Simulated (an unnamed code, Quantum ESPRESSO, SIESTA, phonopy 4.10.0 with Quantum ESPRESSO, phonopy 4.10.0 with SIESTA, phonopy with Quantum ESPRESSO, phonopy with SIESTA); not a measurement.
## CdH2 (Fm-3m): converging finite-displacement phonons

Which setting is enough for the force constants of CdH2 (Fm-3m)?

Calculated with Quantum ESPRESSO 7.5; DFT PBE, plane waves, GBRV ultrasoft pseudopotentials (first level).

The structure was built from a prototype and need not be the compound's stable phase.

### 1. Set-up

It takes space group Fm-3m (No. 225, cubic). Conventional cell: a = 5.477 Å, b = 5.477 Å, c = 5.477 Å, α = 90.00°, β = 90.00°, γ = 90.00°. Cd has 8 H at 2.37 Å nearest. Nearest to H lie 4 Cd at 2.37 Å. Farther neighbours are not listed.

### 2. A probe with smearing

A cheap run with smearing and empty bands tells whether the crystal has a gap, which sets the smearing width and the k meshes later on.

This step: DFT PBE, scalar-relativistic, plane waves, PAW; PAW set soft_1 (unnamed code).

Input file input.yaml:

```yaml
crystal:
  lattice:
    - [-2.73854553, 0.0, 2.73854553]
    - [0.0, 2.73854553, 2.73854553]
    - [-2.73854553, 2.73854553, 0.0]
  atoms:
    - { symbol: Cd, position: [0.0, 0.0, 0.0] }
    - { symbol: H, position: [0.75, 0.75, 0.75] }
    - { symbol: H, position: [0.25, 0.25, 0.25] }
kpoints:
  mp_grid: { grid: [6, 6, 6] }
hamiltonian:
  xc: pbe
  pseudopotentials: { kind: paw, paw: { folder: soft_1 } }
scf:
  occupations: { method: gaussian, width: 0.1 }
output:
  forces: true
  stress: true
  eigenvalues: true
```

Command:

```
$ dft run input.yaml --threads 4 --pin off --max-ram 9216MiB --backend cpu --events-out ev --progress --plain --runs-dir out
```

Numbers of over 12 decimals in the logs are rounded to 6 here.

Output:

```text
Engine: dft, aarch64-unknown-linux-gnu
Pseudopotentials: kind: paw
Pseudopotential: Cd, paw, valence charge 20, recommended cutoff 420 eV (normal), soft_1/Cd.paw
Pseudopotential: H, paw, valence charge 1, recommended cutoff 420 eV (normal), soft_1/H.paw
Functional definition: PBE
  parameter kappa = 0.804
  parameter beta = 0.066725
  exchange = pbe_x(kappa = kappa, mu = beta*pi^2/3)
  correlation = pbe_c(beta = beta)
Crystal: 3 atoms, lattice volume = 41.076 Å³
Basis set: ecut = 420 eV, 821 PW (Γ), exchange–correlation on 54×54×54 points (8 copies of the dense FFT grid, shifted against one another)
Bands: 15, of which v1, the nominal top of the filled ones, is band 11 counted from 1 (10 counted from 0)
Symmetry: 48 space group operations
Space group: Fm-3m (ITA 225), of the structure as read, at distance tolerance 3.5e-5 Å
k-points: 16 of 216
Non-local potential: Cd, projectors of the file, l = 0: 3, l = 1: 2, l = 2: 2, l = 3: 1
[...]
E_ewald      = -2510.035608
  E_smearing   = -0.001552  (= −TS)
  E_closure    = -0.000000  (closes the sum)
  Σ components = -8284.370878   (vs F -8284.370878, Δ=0.00e0)
--- Forces (eV/Å), atoms counted from 1 ---
  atom   1  Cd     0.00000000     0.00000000     0.00000000
  atom   2  H      0.00000000    -0.00000000     0.00000000
  atom   3  H     -0.00000000     0.00000000     0.00000000
  max |Σ_I F_I| component: 1.37e-18 eV/Å
--- Stress (GPa, compression-positive) ---
       -8.003902       0.000000       0.000000
        0.000000      -8.003902      -0.000000
       -0.000000      -0.000000      -8.003902
  P = ⅓ Tr σ = -8.0039 GPa (-80.039 kbar)
--- Band table (eV; the first three rows and the last of 16) ---
  k-point 0: bands = [... 7 lower, -1.8622, -1.8622, -1.4049, 6.7575, 14.8019, 15.3916, 15.3916, 15.3916]
  k-point 1: bands = [... 7 lower, -1.8609, -1.8609, -0.9769, 6.5005, 12.1382, 14.2647, 14.5575, 14.5575]
  k-point 2: bands = [... 7 lower, -1.8133, -1.8133, 0.3420, 4.9273, 10.5283, 12.8377, 13.7078, 13.7078]
  k-point 15: bands = [... 7 lower, -1.8146, -1.7592, 2.9819, 4.7401, 5.7098, 9.2052, 12.6139, 16.2300]
[key lines of the parts left out:]
SCF converged after 7 iterations
Free energy (F): -8284.370878 eV
Fermi energy:    6.392356 eV
```

Wall time 0.89 s (4 threads of Arm Neoverse V1, shared host); peak memory 0.27 GiB; 1.5 s of CPU time.

Worked out from the results:

* pressure: -8.004 GPa
* volume per atom: 13.69 Å³
* gap on the k-mesh: 0 eV

No gap opens on this mesh, so smearing is kept; the start stands at -8.0 GPa.

### 3. Relaxing the cell, Quantum ESPRESSO PBE

A level has its own equilibrium cell, which is sought here; levels that aren't relaxed below take the first one's cell. Plane waves with GBRV ultrasoft potentials: the basis doesn't move with the atoms and converges with the cutoff.

This step: DFT PBE, plane waves, GBRV ultrasoft pseudopotentials (Quantum ESPRESSO 7.5).

Input file relax.py:

```python
import os
import numpy as np
from ase.io import read, write
from ase.calculators.espresso import Espresso, EspressoProfile
from ase.constraints import FixSymmetry
from ase.optimize import BFGS
from ase.filters import FrechetCellFilter

def calculator(label):
    return Espresso(profile=EspressoProfile(command='mpirun -n 4 pw.x -nk 4', pseudo_dir=os.path.abspath('pseudo')), directory=label,
                    pseudopotentials={'Cd': 'Cd.upf', 'H': 'H.upf'}, kpts=(14, 14, 14),
                    input_data=dict(ecutwfc=54.0, ecutrho=324.0, occupations='smearing', smearing='fd', degauss=0.00735, conv_thr=1e-10,
                                    mixing_beta=0.7, electron_maxstep=200, tprnfor=True, tstress=True, disk_io='none'))

atoms = read('POSCAR')
atoms.set_constraint(FixSymmetry(atoms, symprec=1e-3))
atoms.calc = calculator('relax')
opt = BFGS(FrechetCellFilter(atoms), trajectory='relax.traj')
if not opt.run(fmax=0.002, steps=80):
    raise RuntimeError('relaxation not converged')
print('cell', atoms.cell.cellpar().round(4), 'volume per atom', round(atoms.get_volume() / len(atoms), 4))
```

Input file POSCAR:

```
Cd H 
 1.0000000000000000
    -2.7385455300000001    0.0000000000000000    2.7385455300000001
     0.0000000000000000    2.7385455300000001    2.7385455300000001
    -2.7385455300000001    2.7385455300000001    0.0000000000000000
 Cd  H  
   1   2
Direct
 -0.0000000000000000  0.0000000000000000 -0.0000000000000000
  0.7500000000000001  0.7500000000000001  0.7500000000000001
  0.2500000000000000  0.2500000000000000  0.2500000000000000
```

Command:

```
$ python relax.py
```

Output:

```text
[clock times left out]
Step          Energy          fmax
BFGS:    0    -1590.757907        0.728026
BFGS:    1    -1590.778027        0.701831
BFGS:    2    -1590.976308        0.049270
BFGS:    3    -1590.973892        0.013345
BFGS:    4    -1590.974652        0.000131
cell [ 3.5963  3.5963  3.5963 60.     60.     60.    ] volume per atom 10.9631
```

Relaxation path:

```
step  energy less that of the first step (eV)  volume (Å³)
   1                                   0.0000        41.08
   2                                  -0.0201        40.65
   3                                  -0.2184        33.28
   4                                  -0.2160        32.78
   5                                  -0.2167        32.89
```

```
conventional cell, symmetrised  before  after   change
                         a (Å)   5.477  5.086   -7.1 %
                         b (Å)   5.477  5.086   -7.1 %
                         c (Å)   5.477  5.086   -7.1 %
              volume (Å³/atom)   13.69  10.96  -19.9 %
```

The relaxed structure:

```
CELL_PARAMETERS angstrom
-2.54297 0.00000 2.54297
0.00000 2.54297 2.54297
-2.54297 2.54297 0.00000
ATOMIC_POSITIONS crystal
Cd 0.00000 0.00000 0.00000
H 0.75000 0.75000 0.75000
H 0.25000 0.25000 0.25000
```

Numbers from this step:

| Item | Value |
| --- | --- |
| volume per atom | 10.96 Å³ |

The cutoff is raised for this step, since the stress converges more slowly than the forces and a low one would shrink the cell.

### 4. Displaced cells, Quantum ESPRESSO PBE (own cell)

At the zone centre all cells move alike, so single atoms of the unit cell are moved, by 0.02 Å along the few directions that symmetry leaves unlike. A plane-wave run of another program serves as the yardstick of the series.

Input file forces.py:

```python
import os
import numpy as np
from ase.io import read, write
from ase.calculators.espresso import Espresso, EspressoProfile
from glob import glob

def calculator(label):
    return Espresso(profile=EspressoProfile(command='mpirun -n 4 pw.x -nk 4', pseudo_dir=os.path.abspath('pseudo')), directory=label,
                    pseudopotentials={'Cd': 'Cd.upf', 'H': 'H.upf'}, kpts=(14, 14, 14),
                    input_data=dict(ecutwfc=40.0, ecutrho=240.0, occupations='smearing', smearing='fd', degauss=0.00735, conv_thr=1e-10,
                                    mixing_beta=0.7, electron_maxstep=200, tprnfor=True, tstress=False, disk_io='none'))

forces = []
for name in sorted(glob('POSCAR-*')):
    atoms = read(name, format='vasp')
    atoms.calc = calculator(name.replace('POSCAR', 'disp'))
    forces.append(atoms.get_forces())
    print(name, 'energy', round(atoms.get_potential_energy(), 6), 'eV  largest force', round(float(abs(forces[-1]).max()), 5), 'eV/A', flush=True)
np.save('forces.npy', np.array(forces))
```

Input file POSCAR:

```
Cd H 
 1.0000000000000000
    -2.5429700000000004    0.0000000000000000    2.5429700000000008
     0.0000000000000000    2.5429700000000004    2.5429700000000013
    -2.5429700000000004    2.5429700000000000    0.0000000000000000
 Cd  H  
   1   2
Direct
  0.0000000000000000  0.0000000000000000  0.0000000000000000
  0.7499999999999999  0.7500000000000001  0.7500000000000000
  0.2499999999999999  0.2500000000000001  0.2500000000000000
```

Input file displace.py:

```python
import phonopy
from phonopy.interface.calculator import read_crystal_structure, write_supercells_with_displacements

cell, info = read_crystal_structure('POSCAR', interface_mode='vasp')
ph = phonopy.Phonopy(cell, supercell_matrix=[1, 1, 1], primitive_matrix='P')
ph.generate_displacements(distance=0.02)
write_supercells_with_displacements('vasp', ph.supercell, ph.supercells_with_displacements)
ph.save('phonopy_disp.yaml')
print(len(ph.supercells_with_displacements), 'displaced supercells of', len(ph.supercell), 'atoms')
```

Command:

```
$ python displace.py
$ python forces.py
```

Output:

```text
POSCAR-001 energy -1590.942952 eV  largest force 0.00806 eV/A
POSCAR-002 energy -1590.942718 eV  largest force 0.01254 eV/A
```

The largest force components lie between 0.0081 and 0.013 eV/Å. The forces are taken at 40 Ry, well under the cutoff of the relaxation, so they carry a larger basis error.

### 5. Force constants by phonopy, Quantum ESPRESSO PBE (own cell)

Forces over shifts give the constants, symmetry fills in the rest, and the drift of the forces is removed so that the acoustic modes vanish at Γ.

Input file phonons.py:

```python
import numpy as np
import phonopy

ph = phonopy.load('phonopy_disp.yaml', produce_fc=False, is_nac=False)
f = np.load('forces.npy')
ph.forces = f - f.mean(axis=1, keepdims=True)
ph.produce_force_constants()
ph.symmetrize_force_constants()
ph.run_qpoints([[0, 0, 0]])
print('THz', np.round(ph.qpoints.frequencies[0], 3))
ph.set_irreps([0, 0, 0], degeneracy_tolerance=0.05)
ph.show_irreps()
```

Command:

```
$ python phonons.py
```

Output:

```text
THz [-8.385 -8.385 -8.385 -0.    -0.     0.    19.002 19.002 19.002]

-------------------------------
  Irreducible representations
-------------------------------
q-point: [0. 0. 0.]
Point group: m-3m
Point group at q-point: m-3m

Original rotation matrices:

     1         2         3         4         5         6
 --------  --------  --------  --------  --------  --------
  1  0  0  -1  0  0   1  1  1  -1 -1 -1   0  1  0   0 -1  0
  0  1  0   0 -1  0   0  0 -1   0  0  1   1  0  0  -1  0  0
  0  0  1   0  0 -1  -1  0  0   1  0  0  -1 -1 -1   1  1  1

     7         8         9        10        11        12
 --------  --------  --------  --------  --------  --------
  0  0 -1   0  0  1   0  0  1   0  0 -1  -1  0  0   1  0  0
  1  1  1  -1 -1 -1  -1 -1 -1   1  1  1   0 -1  0   0  1  0
  0 -1  0   0  1  0   1  0  0  -1  0  0   1  1  1  -1 -1 -1

    13        14        15        16        17        18
 --------  --------  --------  --------  --------  --------
 -1 -1 -1   1  1  1   0 -1  0   0  1  0   0  0  1   0  0 -1
  0  0  1   0  0 -1  -1  0  0   1  0  0   0  1  0   0 -1  0
  0  1  0   0 -1  0   0  0 -1   0  0  1  -1 -1 -1   1  1  1

    19        20        21        22        23        24
 --------  --------  --------  --------  --------  --------
 -1  0  0   1  0  0  -1 -1 -1   1  1  1   0 -1  0   0  1  0
  0  0 -1   0  0  1   1  0  0  -1  0  0   1  1  1  -1 -1 -1
  0 -1  0   0  1  0   0  0  1   0  0 -1  -1  0  0   1  0  0

    25        26        27        28        29        30
 --------  --------  --------  --------  --------  --------
  1  0  0  -1  0  0   1  1  1  -1 -1 -1   0  1  0   0 -1  0
 -1 -1 -1   1  1  1   0 -1  0   0  1  0   0  0  1   0  0 -1
  0  1  0   0 -1  0   0  0 -1   0  0  1   1  0  0  -1  0  0

    31        32        33        34        35        36
 --------  --------  --------  --------  --------  --------
  0  0 -1   0  0  1  -1 -1 -1   1  1  1   0 -1  0   0  1  0
[...]
37        38        39        40        41        42
 --------  --------  --------  --------  --------  --------
[...]
43        44        45        46        47        48
 --------  --------  --------  --------  --------  --------
[...]
Transformation matrix:

-0.500  0.000 -0.500
 0.000  0.500  0.500
 0.500  0.500  0.000

Rotation matrices after transformation matrix:

     E         i        C4        S4       C4^2       sgh
 --------  --------  --------  --------  --------  --------
[...]
C4        S4       C4^2       sgh       C2        sgd
 --------  --------  --------  --------  --------  --------
[...]
C4^2       sgh       C2        sgd       C3        S6
 --------  --------  --------  --------  --------  --------
[...]
C2        sgd       C3        S6        C4        S4
 --------  --------  --------  --------  --------  --------
[...]
C3        S6        C2        sgd       C3        S6
 --------  --------  --------  --------  --------  --------
[...]
C4        S4        C3        S6        C4        S4
 --------  --------  --------  --------  --------  --------
[...]
0  1  0   0 -1  0   0  0  1   0  0 -1   0  0  1   0  0 -1
  1  0  0  -1  0  0   1  0  0  -1  0  0   0 -1  0   0  1  0

    C3        S6        C2        sgd       C3        S6
 --------  --------  --------  --------  --------  --------
  0 -1  0   0  1  0  -1  0  0   1  0  0   0 -1  0   0  1  0
  0  0  1   0  0 -1   0  0  1   0  0 -1   0  0 -1   0  0  1
 -1  0  0   1  0  0   0  1  0   0 -1  0   1  0  0  -1  0  0

    C2        sgd       C3        S6        C4        S4
 --------  --------  --------  --------  --------  --------
 -1  0  0   1  0  0   0  1  0   0 -1  0   1  0  0  -1  0  0
  0  0 -1   0  0  1   0  0 -1   0  0  1   0  0 -1   0  0  1
  0 -1  0   0  1  0  -1  0  0   1  0  0   0  1  0   0 -1  0

Character table:

  1 (  -8.385): T1u
    ( 3,   0.0) ( 3, 180.0) ( 1,   0.0) ( 1, 180.0) ( 1, 180.0) ( 1,   0.0)
    ( 1,   0.0) ( 1, 180.0) ( 1, 180.0) ( 1,   0.0) ( 1, 180.0) ( 1,   0.0)
    ( 1, 180.0) ( 1,   0.0) ( 1, 180.0) ( 1,   0.0) ( 0,   0.0) ( 0,   0.0)
    ( 1, 180.0) ( 1,   0.0) ( 0,   0.0) ( 0,   0.0) ( 1,   0.0) ( 1, 180.0)
    ( 0,   0.0) ( 0,   0.0) ( 1, 180.0) ( 1,   0.0) ( 0,   0.0) ( 0,   0.0)
    ( 1,   0.0) ( 1, 180.0) ( 0,   0.0) ( 0,   0.0) ( 1,   0.0) ( 1, 180.0)
    ( 0,   0.0) ( 0,   0.0) ( 1, 180.0) ( 1,   0.0) ( 0,   0.0) ( 0,   0.0)
    ( 1, 180.0) ( 1,   0.0) ( 0,   0.0) ( 0,   0.0) ( 1,   0.0) ( 1, 180.0)

  4 (  -0.000): T1u
    ( 3,   0.0) ( 3, 180.0) ( 1,   0.0) ( 1, 180.0) ( 1, 180.0) ( 1,   0.0)
    ( 1,   0.0) ( 1, 180.0) ( 1, 180.0) ( 1,   0.0) ( 1, 180.0) ( 1,   0.0)
    ( 1, 180.0) ( 1,   0.0) ( 1, 180.0) ( 1,   0.0) ( 0,   0.0) ( 0,   0.0)
    ( 1, 180.0) ( 1,   0.0) ( 0,   0.0) ( 0,   0.0) ( 1,   0.0) ( 1, 180.0)
    ( 0,   0.0) ( 0,   0.0) ( 1, 180.0) ( 1,   0.0) ( 0,   0.0) ( 0,   0.0)
    ( 1,   0.0) ( 1, 180.0) ( 0,   0.0) ( 0,   0.0) ( 1,   0.0) ( 1, 180.0)
    ( 0,   0.0) ( 0,   0.0) ( 1, 180.0) ( 1,   0.0) ( 0,   0.0) ( 0,   0.0)
    ( 1, 180.0) ( 1,   0.0) ( 0,   0.0) ( 0,   0.0) ( 1,   0.0) ( 1, 180.0)

  7 (  19.002): T2g
    ( 3,   0.0) ( 3,   0.0) ( 1, 180.0) ( 1, 180.0) ( 1, 180.0) ( 1, 180.0)
    ( 1, 180.0) ( 1, 180.0) ( 1, 180.0) ( 1, 180.0) ( 1,   0.0) ( 1,   0.0)
    ( 1, 180.0) ( 1, 180.0) ( 1,   0.0) ( 1,   0.0) ( 0,   0.0) ( 0,   0.0)
    ( 1,   0.0) ( 1,   0.0) ( 0,   0.0) ( 0,   0.0) ( 1, 180.0) ( 1, 180.0)
    ( 0,   0.0) ( 0,   0.0) ( 1,   0.0) ( 1,   0.0) ( 0,   0.0) ( 0,   0.0)
    ( 1, 180.0) ( 1, 180.0) ( 0,   0.0) ( 0,   0.0) ( 1, 180.0) ( 1, 180.0)
    ( 0,   0.0) ( 0,   0.0) ( 1,   0.0) ( 1,   0.0) ( 0,   0.0) ( 0,   0.0)
    ( 1,   0.0) ( 1,   0.0) ( 0,   0.0) ( 0,   0.0) ( 1, 180.0) ( 1, 180.0)
```

Worked out from the results:

* highest optical zone-centre mode (no LO-TO term): 633.9 cm⁻¹
* lowest optical zone-centre mode: -279.7 cm⁻¹

No LO-TO term; unit eigenvectors of the mass-weighted matrix. The modes at Γ (shares of kinetic energy by element, %) (negative means imaginary):

```
mode  frequency (cm⁻¹)  symmetry  Cd %  H %
   1            -279.7       T1u     2   98
   2            -279.7       T1u     2   98
   3            -279.7       T1u     2   98
   4               0.0       T1u    98    2
   5               0.0       T1u    98    2
   6               0.0       T1u    98    2
   7             633.9       T2g     0  100
   8             633.9       T2g     0  100
   9             633.9       T2g     0  100
```

Displacements in mode 1 (-279.7 cm⁻¹), the largest set to 1:
```
Cd1  0.00  0.00 -0.02
H2   0.00  0.00  1.00
H3   0.00  0.00  1.00
```

Displacements in mode 9 (633.9 cm⁻¹), the largest set to 1:
```
Cd1  0.00  0.00  0.00
H2   0.00 -0.02  1.00
H3   0.00  0.02 -1.00
```

The lowest optical mode at Γ is imaginary, 280i cm⁻¹.

### 6. Forces on displaced atoms, cutoff 600 Ry

The cutoff sets the plane-wave basis or, with atomic orbitals, the real-space grid on which the energy ripples as atoms move; second derivatives magnify both errors, so it is scanned. Strictly confined atomic orbitals (DZP) keep the basis small; forces then carry an error of the basis and a ripple from the real-space grid.

This step: DFT PBE, numerical atomic orbitals (DZP), PseudoDojo norm-conserving pseudopotentials converted to PSML (SIESTA 5.4.2).

Input file forces.py:

```python
import os
import numpy as np
from ase.io import read, write
from ase.units import Rydberg
from ase.calculators.siesta import Siesta
from ase.calculators.siesta.parameters import Species
from glob import glob

def calculator(label):
    return Siesta(label='siesta', directory=label, command='mpirun -n 4 siesta < PREFIX.fdf > PREFIX.out', xc='PBE', basis_set='DZP',
                  energy_shift=0.005 * Rydberg, mesh_cutoff=600 * Rydberg, spin='non-polarized', pseudo_path=os.path.abspath('pseudo'), symlink_pseudos=True,
                  species=[Species(symbol=e, basis_set='DZP', pseudopotential=e + '.psml') for e in ['Cd', 'H']],
                  fdf_arguments={'kgrid.MonkhorstPack': ['14 0 0 0.0', '0 14 0 0.0', '0 0 14 0.0'], 'SCF.DM.Tolerance': 1e-6, 'MaxSCFIterations': 200, 'SCF.MustConverge': True,
                                 'ElectronicTemperature': '0.1 eV', 'SCF.Mixer.Weight': 0.2, 'SCF.Mixer.History': 8, 'Diag.ParallelOverK': True})

forces = []
for name in sorted(glob('POSCAR-*')):
    atoms = read(name, format='vasp')
    atoms.calc = calculator(name.replace('POSCAR', 'disp'))
    forces.append(atoms.get_forces())
    print(name, 'energy', round(atoms.get_potential_energy(), 6), 'eV  largest force', round(float(abs(forces[-1]).max()), 5), 'eV/A', flush=True)
np.save('forces.npy', np.array(forces))
```

POSCAR is that of step 4.

displace.py is that of step 4.

Command:

```
$ python displace.py
$ python forces.py
```

Output:

```text
POSCAR-001 energy -4800.29686 eV  largest force 0.01166 eV/A
POSCAR-002 energy -4800.296551 eV  largest force 0.01561 eV/A
```

Hardware: 4 MPI ranks.

The largest force components lie between 0.012 and 0.016 eV/Å.

### 7. Force constants by phonopy, cutoff 600 Ry

phonons.py is that of step 5.

Command:

```
$ python phonons.py
```

Output:

```text
THz [-10.161 -10.161 -10.161  -0.      0.      0.     20.832  20.832  20.832]

-------------------------------
  Irreducible representations
-------------------------------
q-point: [0. 0. 0.]
Point group: m-3m
Point group at q-point: m-3m

Original rotation matrices:

     1         2         3         4         5         6
 --------  --------  --------  --------  --------  --------
  1  0  0  -1  0  0   1  1  1  -1 -1 -1   0  1  0   0 -1  0
  0  1  0   0 -1  0   0  0 -1   0  0  1   1  0  0  -1  0  0
  0  0  1   0  0 -1  -1  0  0   1  0  0  -1 -1 -1   1  1  1

     7         8         9        10        11        12
 --------  --------  --------  --------  --------  --------
[...]
13        14        15        16        17        18
 --------  --------  --------  --------  --------  --------
[...]
37        38        39        40        41        42
[...]
43        44        45        46        47        48
[...]
Transformation matrix:

-0.500  0.000 -0.500
 0.000  0.500  0.500
 0.500  0.500  0.000

[...]
C4        S4       C4^2       sgh       C2        sgd
[...]
C4^2       sgh       C2        sgd       C3        S6
[...]
C2        sgd       C3        S6        C4        S4
[...]
C3        S6        C2        sgd       C3        S6
[...]
C4        S4        C3        S6        C4        S4
[...]
C3        S6        C2        sgd       C3        S6
 --------  --------  --------  --------  --------  --------
[...]
C2        sgd       C3        S6        C4        S4
 --------  --------  --------  --------  --------  --------
[...]
0  0 -1   0  0  1   0  0 -1   0  0  1   0  0 -1   0  0  1
  0 -1  0   0  1  0  -1  0  0   1  0  0   0  1  0   0 -1  0

Character table:

  1 ( -10.161): T1u
    ( 3,   0.0) ( 3, 180.0) ( 1,   0.0) ( 1, 180.0) ( 1, 180.0) ( 1,   0.0)
    ( 1,   0.0) ( 1, 180.0) ( 1, 180.0) ( 1,   0.0) ( 1, 180.0) ( 1,   0.0)
    ( 1, 180.0) ( 1,   0.0) ( 1, 180.0) ( 1,   0.0) ( 0,   0.0) ( 0,   0.0)
[...]
4 (  -0.000): T1u
[...]
7 (  20.832): T2g
[...]
( 0,   0.0) ( 0,   0.0) ( 1,   0.0) ( 1,   0.0) ( 0,   0.0) ( 0,   0.0)
    ( 1,   0.0) ( 1,   0.0) ( 0,   0.0) ( 0,   0.0) ( 1, 180.0) ( 1, 180.0)
```

The highest optical mode goes from 634 cm⁻¹ in the first run to 695 cm⁻¹ in the same cell.

[end of part 1 of 3]

[Host names and launcher messages were left out of these logs when they were recorded.]

[Logs are printed without paths, hosts, clocks, repeated set-up lines and the standing remarks that a program may print on its own settings, such as how far it seeks lower states.]

[Hosts, paths, dates, database ids (printed as entryN), source tags and the programs' standing remarks are cut or masked in the printed files.]
